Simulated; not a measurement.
# H-type WS2 bilayer (3R stacking): gap against applied field, fitted and tested on a withheld row

System: H-type WS2 bilayer (3R stacking), 4 S and 2 W in the cell. Cell as run: a = 3.019, b = 3.019, c = 26.742 Å, angles 90.0, 90.0, 120.0°, 6 atoms. From the study “H-type WS2 bilayer (3R stacking) in a perpendicular field”.

Method: plane-wave DFT, RPBE-D3(BJ), built-in PAW (set soft_1); response to a field along the normal, atoms held; PAW set soft_1. The program's warnings: xc potential rough in thin density. Semilocal functionals give gaps that are too small, and excitons are not included. The field series itself is without spin-orbit coupling. RPBE with D3(BJ) overbinds, and the relaxed cell is some per cent too small.

The smaller of the gaps on the path and on the k-mesh, counted as 0 under 0.03 eV.

Computed values, one withheld:

| applied field (V/Å) | gap (eV) |
| --- | --- |
| -0.2 | 0.7509 |
| -0.1 | 0.7653 |
| 0 | ? |
| 0.1 | 0.7859 |
| 0.2 | 0.7929 |
| 0.35 | 0.7996 |

What gap should the row at applied field = 0 V/Å hold? Fit a suitable law to the other rows.

**Law.** A field shifts band edges to first order where they sit on different layers and to second order through mixing, so the gap is fitted as a parabola in the field. In symbols, E_g = c0 + c1 F + c2 F², with gap in eV.

**Fit.** Least squares on 5 rows gives c0 = 0.776595, c1 = 0.10494 and c2 = -0.112822.

| applied field (V/Å) | computed | fit | computed − fit |
| --- | --- | --- | --- |
| -0.2 | 0.7509 | 0.75109 | -0.00019 |
| -0.1 | 0.7653 | 0.76497 | 0.00033 |
| 0.1 | 0.7859 | 0.78596 | -0.00006 |
| 0.2 | 0.7929 | 0.79307 | -0.00017 |
| 0.35 | 0.7996 | 0.79950 | 0.00010 |

The linear term is 0.105 eV per V/Å and the quadratic one -0.113 eV per (V/Å)².

**Prediction.** At applied field = 0 V/Å the law predicts 0.77660 eV. The computed value is 0.7770 eV, 0.00040 above the prediction (0.1 % of it). The row lies between fitted rows, so this is an interpolation. The miss is 2.1 times the rms residual of the fit, 0.00019.

Measured cost of this study's runs, whether or not they are used above (RPBE-D3(BJ), WS2, 6 atoms, k-mesh 18×18×1, cutoff 420 eV), all on 4 threads of AMD EPYC 7571, shared host:

| run | runs | wall time |
| --- | --- | --- |
| SCF, bands and DOS | 2 | 63 to 64 s each |
| SCF and bands | 4 | 32 to 34 s each |

[Hosts, paths, dates, database ids (printed as entryN), source tags and the programs' standing remarks are cut or masked in the printed files.]

[Maps of the electrostatic potential energy from the program leave out the sawtooth potential of an applied field or a dipole correction, so their vacuum need not be flat; planar profiles and work functions include it.]
